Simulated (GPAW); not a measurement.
# Settings that the conductance of a C chain with an O atom bridging one bond needs, part 2 of 3

Aim: the cheapest settings that leave the conductance of a C chain with an O atom bridging one bond unchanged.

GPAW 26.7.0; GPAW LCAO, PAW setups; Landauer transmission from Green's functions with principal layers (ASE), zero bias.

So far, transmission at the Fermi level (one spin): step 2 (base settings) 0.441; step 3 (9 atoms, SCF mesh 1×1×7) 0.441; step 4 (11 atoms, SCF mesh 1×1×6) 0.437.

## 6. Lead periods between scatterer and principal layer, 21 atoms: buffer = 6

System of this step: C chain with an O atom bridging one bond. The cell holds 21 atoms: 20 C and 1 O. Cell: a = 9.000 Å, b = 9.000 Å, c = 25.800 Å, α = 90.0°, β = 90.0°, γ = 90.0°. Regions: left lead, 10 atoms (10 C); channel, 1 atom (1 O); right lead, 10 atoms (10 C). Vacuum lies along a and b. The structure is stacked along c, and the current runs across the ab planes.

Input file run.py:

```python
import json
import numpy as np
from ase import Atoms
from ase.transport.calculators import TransportCalculator
from gpaw import GPAW, FermiDirac
from gpaw.lcao.tools import get_lcao_hamiltonian
from scipy.linalg import eigh

# The junction with lead layers at both ends, along the third cell vector
device = Atoms(
    ['C', 'C', 'C', 'C', 'C', 'C', 'C', 'C', 'C', 'C', 'O', 'C', 'C', 'C', 'C', 'C', 'C', 'C', 'C', 'C', 'C'],
    positions=[
        [4.50000, 4.50000, 0.64000],
        [4.50000, 4.50000, 1.92000],
        [4.50000, 4.50000, 3.20000],
        [4.50000, 4.50000, 4.48000],
        [4.50000, 4.50000, 5.76000],
        [4.50000, 4.50000, 7.04000],
        [4.50000, 4.50000, 8.32000],
        [4.50000, 4.50000, 9.60000],
        [4.50000, 4.50000, 10.88000],
        [4.50000, 4.50000, 12.16000],
        [5.40613, 4.50000, 12.90000],
        [4.50000, 4.50000, 13.64000],
        [4.50000, 4.50000, 14.92000],
        [4.50000, 4.50000, 16.20000],
        [4.50000, 4.50000, 17.48000],
        [4.50000, 4.50000, 18.76000],
        [4.50000, 4.50000, 20.04000],
        [4.50000, 4.50000, 21.32000],
        [4.50000, 4.50000, 22.60000],
        [4.50000, 4.50000, 23.88000],
        [4.50000, 4.50000, 25.16000]],
    cell=[[9.0, 0.0, 0.0], [0.0, 9.0, 0.0], [0.0, 0.0, 25.8]],
    pbc=True)

# One principal layer of the lead: the first 4 atoms of the device
lead = Atoms(
    ['C', 'C', 'C', 'C'],
    positions=[
        [4.50000, 4.50000, 0.64000],
        [4.50000, 4.50000, 1.92000],
        [4.50000, 4.50000, 3.20000],
        [4.50000, 4.50000, 4.48000]],
    cell=[[9.0, 0.0, 0.0], [0.0, 9.0, 0.0], [0.0, 0.0, 5.12]],
    pbc=True)

settings = dict(mode='lcao', basis='dzp', xc='PBE', h=0.18,
                occupations=FermiDirac(0.1), maxiter=250,
                mixer=dict(beta=0.1, nmaxold=8, weight=100.0),
                convergence=dict(density=0.0001))
energies = np.arange(-2, 2 + 1e-9, 0.05)
eta = 0.0001
n1, n2 = 1, 1
# k and -k transmit alike, so half of the mesh across the current serves
mesh = [(i, j) for i in range(n1) for j in range(n2) if (i, j) <= (-i % n1, -j % n2)]
weights = np.array([1 if (i, j) == (-i % n1, -j % n2) else 2 for i, j in mesh]) / (n1 * n2)

# [... helper functions left out ...]
fermi_lead = ground_state(lead, (1, 1, 22), 'lead.txt')
fermi_device = ground_state(device, (1, 1, 3), 'device.txt')
# [... loop over the mesh left out, but for ...]
        # Shift the lead onto the potential of the device's first layer
        shift = ((H[:, 0, 0] - H0[:, 0, 0]) / S0[0, 0]).real.mean()
# [...]
kT = 8.617333e-5 * 200
bias = [0.1, 0.2, 0.5, 1.0, 1.5, 2.0]
# [... integrals and printing left out ...]
```

The run is started by

```bash
$ OMP_NUM_THREADS=1 OPENBLAS_NUM_THREADS=1 python run.py
```

Output:

```text
basis functions: device 273, principal layer 52
Fermi level: lead -4.2220 eV, device -3.9747 eV; lead shifted by -0.0029 eV
largest coupling past the next layer 1.00e-04 eV, largest misfit of the first layer 0.035 eV
  E-E_F (eV)   T (one spin)  [channel counts left out]
    -2.000    6.4818e-01
    -1.950    6.4447e-01
    -1.900    6.4069e-01
[...]
1.950    4.3820e-01
     2.000    4.4535e-01
conductance at 200 K: 0.44185 G0 a cell; thermopower 1.382 uV/K
current from the zero-bias T(E) at 0.1 V: 3.4238 uA
current from the zero-bias T(E) at 0.2 V: 6.8493 uA
current from the zero-bias T(E) at 0.5 V: 17.148 uA
current from the zero-bias T(E) at 1.0 V: 34.465 uA
current from the zero-bias T(E) at 1.5 V: 52.081 uA
current from the zero-bias T(E) at 2.0 V: 70.084 uA
```

It took 39 s on 1 thread of Arm Neoverse V2, shared host; peak memory 1.1 GiB.

One spin. Transmission, zone mean against energy, zero at the Fermi level:

| energy (eV) | transmission, zone mean |
| --- | --- |
| -2.00 | 0.648 |
| -1.85 | 0.637 |
| -1.70 | 0.625 |
| -1.60 | 0.617 |
| -1.45 | 0.606 |
| -1.30 | 0.593 |
| -1.15 | 0.581 |
| -1.05 | 0.571 |
| -0.90 | 0.556 |
| -0.75 | 0.540 |
| -0.60 | 0.522 |
| -0.50 | 0.509 |
| -0.35 | 0.489 |
| -0.20 | 0.468 |
| -0.05 | 0.448 |
| 0.00 | 0.442 |
| 0.05 | 0.436 |
| 0.20 | 0.419 |
| 0.35 | 0.404 |
| 0.50 | 0.392 |
| 0.60 | 0.386 |
| 0.75 | 0.379 |
| 0.90 | 0.375 |
| 1.05 | 0.374 |
| 1.15 | 0.375 |
| 1.30 | 0.380 |
| 1.45 | 0.388 |
| 1.60 | 0.399 |
| 1.70 | 0.408 |
| 1.85 | 0.425 |
| 2.00 | 0.445 |

The conductance, 0.442 G₀, lies 0.3 % above that of the base run. Couplings past the next layer reach 1.0e-4 eV, small enough to drop; the matrix elements of the cell's first layer differ from the bulk lead's by up to 0.035 eV. That layer keeps its own values in the calculation, and only beyond it is the lead taken as perfect.

## 7. Convergence in the lead periods between scatterer and principal layer

The runs and the base run on one axis.

This step: convergence of the conductance (GPAW 26.7.0).

Conductance against lead periods between scatterer and principal layer:

| lead periods between scatterer and principal layer | conductance (G₀) |
| --- | --- |
| 0.00 | 0.441 |
| 1.00 | 0.437 |
| 2.00 | 0.441 |
| 4.00 | 0.440 |
| 6.00 | 0.442 |

## 8. Varying the energy step: de = 0.2

The thermal integrals interpolate T(E), so the step must resolve what lies within a few kT of the Fermi level.

This step: GPAW LCAO, PAW setups; Landauer transmission from Green's functions with principal layers (ASE), zero bias (GPAW 26.7.0).

System of this step: C chain with an O atom bridging one bond. The cell holds 13 atoms: 12 C and 1 O. Its edges and angles: a = 9.000 Å, b = 9.000 Å, c = 15.560 Å, α = 90.0°, β = 90.0°, γ = 90.0°. Regions: left lead, 6 atoms (6 C); channel, 1 atom (1 O); right lead, 6 atoms (6 C). Vacuum lies along a and b. The structure is stacked along c, and the current runs across the ab planes.

Edit run.py of step 6 so:

```diff
@@ -10,3 +10,3 @@
 device = Atoms(
-    ['C', 'C', 'C', 'C', 'C', 'C', 'C', 'C', 'C', 'C', 'O', 'C', 'C', 'C', 'C', 'C', 'C', 'C', 'C', 'C', 'C'],
+    ['C', 'C', 'C', 'C', 'C', 'C', 'O', 'C', 'C', 'C', 'C', 'C', 'C'],
     positions=[
@@ -18,18 +18,10 @@
         [4.50000, 4.50000, 7.04000],
-        [4.50000, 4.50000, 8.32000],
-        [4.50000, 4.50000, 9.60000],
-        [4.50000, 4.50000, 10.88000],
-        [4.50000, 4.50000, 12.16000],
-        [5.40613, 4.50000, 12.90000],
+        [5.40613, 4.50000, 7.78000],
+        [4.50000, 4.50000, 8.52000],
+        [4.50000, 4.50000, 9.80000],
+        [4.50000, 4.50000, 11.08000],
+        [4.50000, 4.50000, 12.36000],
         [4.50000, 4.50000, 13.64000],
-        [4.50000, 4.50000, 14.92000],
-        [4.50000, 4.50000, 16.20000],
-        [4.50000, 4.50000, 17.48000],
-        [4.50000, 4.50000, 18.76000],
-        [4.50000, 4.50000, 20.04000],
-        [4.50000, 4.50000, 21.32000],
-        [4.50000, 4.50000, 22.60000],
-        [4.50000, 4.50000, 23.88000],
-        [4.50000, 4.50000, 25.16000]],
-    cell=[[9.0, 0.0, 0.0], [0.0, 9.0, 0.0], [0.0, 0.0, 25.8]],
+        [4.50000, 4.50000, 14.92000]],
+    cell=[[9.0, 0.0, 0.0], [0.0, 9.0, 0.0], [0.0, 0.0, 15.56]],
     pbc=True)
@@ -51,3 +43,3 @@
                 convergence=dict(density=0.0001))
-energies = np.arange(-2, 2 + 1e-9, 0.05)
+energies = np.arange(-2, 2 + 1e-9, 0.2)
 eta = 0.0001
@@ -60,3 +52,3 @@
 fermi_lead = ground_state(lead, (1, 1, 22), 'lead.txt')
-fermi_device = ground_state(device, (1, 1, 3), 'device.txt')
+fermi_device = ground_state(device, (1, 1, 5), 'device.txt')
 # [... loop over the mesh left out, but for ...]
```

Output:

```text
basis functions: device 169, principal layer 52
Fermi level: lead -4.2220 eV, device -3.7966 eV; lead shifted by -0.0452 eV
largest coupling past the next layer 1.00e-04 eV, largest misfit of the first layer 0.140 eV
  E-E_F (eV)   T (one spin)  [channel counts left out]
    -2.000    6.5847e-01
    -1.800    6.4701e-01
    -1.600    6.3357e-01
    -1.400    6.1756e-01
    -1.200    5.9857e-01
    -1.000    5.7648e-01
    -0.800    5.5154e-01
    -0.600    5.2439e-01
    -0.400    4.9601e-01
    -0.200    4.6763e-01
    -0.000    4.4061e-01
     0.200    4.1631e-01
     0.400    3.9589e-01
     0.600    3.8032e-01
     0.800    3.7036e-01
     1.000    3.6651e-01
     1.200    3.6909e-01
     1.400    3.7827e-01
     1.600    3.9408e-01
     1.800    4.1643e-01
     2.000    4.4509e-01
conductance at 200 K: 0.44071 G0 a cell; thermopower 1.42 uV/K
current from the zero-bias T(E) at 0.1 V: 3.415 uA
current from the zero-bias T(E) at 0.2 V: 6.8316 uA
current from the zero-bias T(E) at 0.5 V: 17.102 uA
current from the zero-bias T(E) at 1.0 V: 34.365 uA
current from the zero-bias T(E) at 1.5 V: 51.937 uA
current from the zero-bias T(E) at 2.0 V: 69.948 uA
```

Wall time 23 s (1 thread); peak memory 0.75 GiB.

Numbers from this step:

| Quantity | Value |
| --- | --- |
| conductance | 0.4407 G₀ |
| largest misfit of the first principal layer | 0.1403 eV |
| shift that aligns the lead | -0.04518 eV |
| basis functions of the junction | 169 |
| transmission at the Fermi level (one spin) | 0.4406 |

One spin. Table of transmission, zone mean by energy, zero at the Fermi level:

| energy (eV) | transmission, zone mean |
| --- | --- |
| -2.00 | 0.658 |
| -1.80 | 0.647 |
| -1.60 | 0.634 |
| -1.40 | 0.618 |
| -1.20 | 0.599 |
| -1.00 | 0.576 |
| -0.80 | 0.552 |
| -0.60 | 0.524 |
| -0.40 | 0.496 |
| -0.20 | 0.468 |
| 0.00 | 0.441 |
| 0.20 | 0.416 |
| 0.40 | 0.396 |
| 0.60 | 0.380 |
| 0.80 | 0.370 |
| 1.00 | 0.367 |
| 1.20 | 0.369 |
| 1.40 | 0.378 |
| 1.60 | 0.394 |
| 1.80 | 0.416 |
| 2.00 | 0.445 |

Not self-consistent under bias; the bias window is split evenly. Table of current through one cell, from the zero-bias transmission by bias:

| bias (V) | current through one cell, from the zero-bias transmission (μA) |
| --- | --- |
| 0.100 | 3.41 |
| 0.200 | 6.83 |
| 0.500 | 17.1 |
| 1.000 | 34.4 |
| 1.500 | 51.9 |
| 2.000 | 69.9 |

The conductance equals that of the base run to 0.2 %.

## 9. Energy step: de = 0.1

Edit run.py of step 8 so:

```diff
@@ -43,3 +43,3 @@
                 convergence=dict(density=0.0001))
-energies = np.arange(-2, 2 + 1e-9, 0.2)
+energies = np.arange(-2, 2 + 1e-9, 0.1)
 eta = 0.0001
```

Output:

```text
basis functions: device 169, principal layer 52
Fermi level: lead -4.2220 eV, device -3.7966 eV; lead shifted by -0.0452 eV
largest coupling past the next layer 1.00e-04 eV, largest misfit of the first layer 0.140 eV
  E-E_F (eV)   T (one spin)  [channel counts left out]
    -2.000    6.5847e-01
    -1.900    6.5295e-01
    -1.800    6.4701e-01
    -1.700    6.4058e-01
    -1.600    6.3357e-01
    -1.500    6.2592e-01
    -1.400    6.1756e-01
    -1.300    6.0845e-01
    -1.200    5.9857e-01
    -1.100    5.8790e-01
    -1.000    5.7648e-01
    -0.900    5.6434e-01
    -0.800    5.5154e-01
    -0.700    5.3819e-01
    -0.600    5.2439e-01
    -0.500    5.1028e-01
[...]
1.300    3.7285e-01
     1.400    3.7827e-01
     1.500    3.8535e-01
     1.600    3.9408e-01
     1.700    4.0445e-01
     1.800    4.1643e-01
     1.900    4.2999e-01
     2.000    4.4509e-01
conductance at 200 K: 0.44067 G0 a cell; thermopower 1.431 uV/K
current from the zero-bias T(E) at 0.1 V: 3.4146 uA
current from the zero-bias T(E) at 0.2 V: 6.8305 uA
current from the zero-bias T(E) at 0.5 V: 17.099 uA
current from the zero-bias T(E) at 1.0 V: 34.359 uA
current from the zero-bias T(E) at 1.5 V: 51.928 uA
current from the zero-bias T(E) at 2.0 V: 69.936 uA
```

Run time: 23 s. Hardware: 1 thread; peak memory 0.75 GiB.

One spin. Transmission, zone mean against energy, zero at the Fermi level:

| energy (eV) | transmission, zone mean |
| --- | --- |
| -2.00 | 0.658 |
| -1.90 | 0.653 |
| -1.80 | 0.647 |
| -1.70 | 0.641 |
| -1.60 | 0.634 |
| -1.50 | 0.626 |
| -1.40 | 0.618 |
| -1.20 | 0.599 |
| -1.10 | 0.588 |
| -1.00 | 0.576 |
| -0.90 | 0.564 |
| -0.80 | 0.552 |
| -0.70 | 0.538 |
| -0.60 | 0.524 |
| -0.50 | 0.510 |
| -0.40 | 0.496 |
| -0.30 | 0.482 |
| -0.20 | 0.468 |
| -0.10 | 0.454 |
| 0.00 | 0.441 |
| 0.10 | 0.428 |
| 0.20 | 0.416 |
| 0.30 | 0.406 |
| 0.40 | 0.396 |
| 0.50 | 0.387 |
| 0.60 | 0.380 |
| 0.70 | 0.375 |
| 0.80 | 0.370 |
| 0.90 | 0.368 |
| 1.00 | 0.367 |
| 1.10 | 0.367 |
| 1.20 | 0.369 |
| 1.40 | 0.378 |
| 1.50 | 0.385 |
| 1.60 | 0.394 |
| 1.70 | 0.404 |
| 1.80 | 0.416 |
| 1.90 | 0.430 |
| 2.00 | 0.445 |

Not self-consistent under bias; the bias window is split evenly. Table of current through one cell, from the zero-bias transmission by bias:

```
bias (V)  current through one cell, from the zero-bias transmission (μA)
   0.100                                                            3.41
   0.200                                                            6.83
   0.500                                                            17.1
   1.000                                                            34.4
   1.500                                                            51.9
   2.000                                                            69.9
```

The conductance equals that of the base run to 0.2 %.

## 10. Varying the energy step: de = 0.025

Edit run.py of step 9 so:

```diff
@@ -43,3 +43,3 @@
                 convergence=dict(density=0.0001))
-energies = np.arange(-2, 2 + 1e-9, 0.1)
+energies = np.arange(-2, 2 + 1e-9, 0.025)
 eta = 0.0001
```

Output:

```text
basis functions: device 169, principal layer 52
Fermi level: lead -4.2220 eV, device -3.7966 eV; lead shifted by -0.0452 eV
largest coupling past the next layer 1.00e-04 eV, largest misfit of the first layer 0.140 eV
  E-E_F (eV)   T (one spin)  [channel counts left out]
    -2.000    6.5847e-01
    -1.975    6.5712e-01
    -1.950    6.5575e-01
[...]
1.975    4.4118e-01
     2.000    4.4509e-01
conductance at 200 K: 0.44066 G0 a cell; thermopower 1.436 uV/K
current from the zero-bias T(E) at 0.1 V: 3.4145 uA
current from the zero-bias T(E) at 0.2 V: 6.8302 uA
current from the zero-bias T(E) at 0.5 V: 17.098 uA
current from the zero-bias T(E) at 1.0 V: 34.357 uA
current from the zero-bias T(E) at 1.5 V: 51.925 uA
current from the zero-bias T(E) at 2.0 V: 69.933 uA
```

It took 26 s on 1 thread; peak memory 0.75 GiB.

The conductance equals that of the base run to 0.2 %.

## 11. Energy step: de = 0.0125

Edit run.py of step 10 so:

```diff
@@ -43,3 +43,3 @@
                 convergence=dict(density=0.0001))
-energies = np.arange(-2, 2 + 1e-9, 0.025)
+energies = np.arange(-2, 2 + 1e-9, 0.0125)
 eta = 0.0001
```

Output:

```text
basis functions: device 169, principal layer 52
Fermi level: lead -4.2220 eV, device -3.7966 eV; lead shifted by -0.0452 eV
largest coupling past the next layer 1.00e-04 eV, largest misfit of the first layer 0.140 eV
  E-E_F (eV)   T (one spin)  [channel counts left out]
    -2.000    6.5847e-01
    -1.988    6.5780e-01
    -1.975    6.5712e-01
[...]
1.987    4.4312e-01
     2.000    4.4509e-01
conductance at 200 K: 0.44065 G0 a cell; thermopower 1.434 uV/K
current from the zero-bias T(E) at 0.1 V: 3.4144 uA
current from the zero-bias T(E) at 0.2 V: 6.8301 uA
current from the zero-bias T(E) at 0.5 V: 17.098 uA
current from the zero-bias T(E) at 1.0 V: 34.357 uA
current from the zero-bias T(E) at 1.5 V: 51.925 uA
current from the zero-bias T(E) at 2.0 V: 69.933 uA
```

Run time: 30 s. Hardware: 1 thread; peak memory 0.75 GiB.

The conductance equals that of the base run to 0.2 %.

## 12. Convergence in the energy step

The runs and the base run on one axis.

This step: convergence of the conductance (GPAW 26.7.0).

The conductance stays at 0.441 G₀ for energy step from 0.0125 to 0.2 eV.

## 13. Grid spacing: h = 0.3

The real-space grid carries density and potential; a coarse one breaks translation symmetry along the lead and scatters electrons that should pass.

This step: GPAW LCAO, PAW setups; Landauer transmission from Green's functions with principal layers (ASE), zero bias (GPAW 26.7.0).

Edit run.py of step 11 so:

```diff
@@ -39,3 +39,3 @@
 
-settings = dict(mode='lcao', basis='dzp', xc='PBE', h=0.18,
+settings = dict(mode='lcao', basis='dzp', xc='PBE', h=0.3,
                 occupations=FermiDirac(0.1), maxiter=250,
@@ -43,3 +43,3 @@
                 convergence=dict(density=0.0001))
-energies = np.arange(-2, 2 + 1e-9, 0.0125)
+energies = np.arange(-2, 2 + 1e-9, 0.05)
 eta = 0.0001
```

Output:

```text
basis functions: device 169, principal layer 52
Fermi level: lead -4.2346 eV, device -3.8024 eV; lead shifted by -0.0499 eV
largest coupling past the next layer 9.84e-05 eV, largest misfit of the first layer 0.139 eV
  E-E_F (eV)   T (one spin)  [channel counts left out]
    -2.000    6.7444e-01
    -1.950    6.7178e-01
    -1.900    6.6905e-01
    -1.850    6.6623e-01
    -1.800    6.6330e-01
    -1.750    6.6026e-01
    -1.700    6.5710e-01
    -1.650    6.5380e-01
    -1.600    6.5036e-01
    -1.550    6.4677e-01
    -1.500    6.4301e-01
    -1.450    6.3908e-01
    -1.400    6.3496e-01
    -1.350    6.3067e-01
    -1.300    6.2618e-01
    -1.250    6.2149e-01
[...]
1.650    3.9718e-01
     1.700    4.0187e-01
     1.750    4.0697e-01
     1.800    4.1247e-01
     1.850    4.1836e-01
     1.900    4.2466e-01
     1.950    4.3134e-01
     2.000    4.3840e-01
conductance at 200 K: 0.45724 G0 a cell; thermopower 1.418 uV/K
current from the zero-bias T(E) at 0.1 V: 3.5428 uA
current from the zero-bias T(E) at 0.2 V: 7.0868 uA
current from the zero-bias T(E) at 0.5 V: 17.739 uA
current from the zero-bias T(E) at 1.0 V: 35.62 uA
current from the zero-bias T(E) at 1.5 V: 53.77 uA
current from the zero-bias T(E) at 2.0 V: 72.302 uA
```

It took 9.3 s on 1 thread; peak memory 0.25 GiB.

This step gave:

| Quantity | Value |
| --- | --- |
| conductance | 0.4572 G₀ |
| largest coupling past the next principal layer | 9.84e-5 eV |
| largest misfit of the first principal layer | 0.1389 eV |
| shift that aligns the lead | -0.04995 eV |
| transmission at the Fermi level (one spin) | 0.4573 |

One spin. Table of transmission, zone mean by energy, zero at the Fermi level:

energy (eV), transmission, zone mean and a bar from the least value:
```
   -2.000      0.674 ##############################
   -1.800      0.663 #############################
   -1.600      0.650 ############################
   -1.400      0.635 ##########################
   -1.200      0.617 ########################
   -1.000      0.595 ######################
   -0.800      0.570 ####################
   -0.600      0.543 #################
   -0.400      0.515 ##############
   -0.200      0.485 ###########
    0.000      0.457 ########
    0.200      0.432 ######
    0.400      0.409 ####
    0.600      0.392 ##
    0.800      0.380 #
    1.000      0.373 
    1.200      0.373 
    1.400      0.380 #
    1.600      0.393 ##
    1.800      0.412 ####
    2.000      0.438 ######
```

Not self-consistent under bias; the bias window is split evenly. Table of current through one cell, from the zero-bias transmission by bias:

```
bias (V)  current through one cell, from the zero-bias transmission (μA)
   0.100                                                            3.54
   0.200                                                            7.09
   0.500                                                            17.7
   1.000                                                            35.6
   1.500                                                            53.8
   2.000                                                            72.3
```

The conductance, 0.457 G₀, lies 3.8 % above that of the base run.

(Continued in part 3 of 3.)

[Logs are printed without paths, hosts, clocks, repeated set-up lines and the standing remarks that a program may print on its own settings, such as how far it seeks lower states.]

[Hosts, paths, dates, database ids (printed as entryN), source tags and the programs' standing remarks are cut or masked in the printed files.]
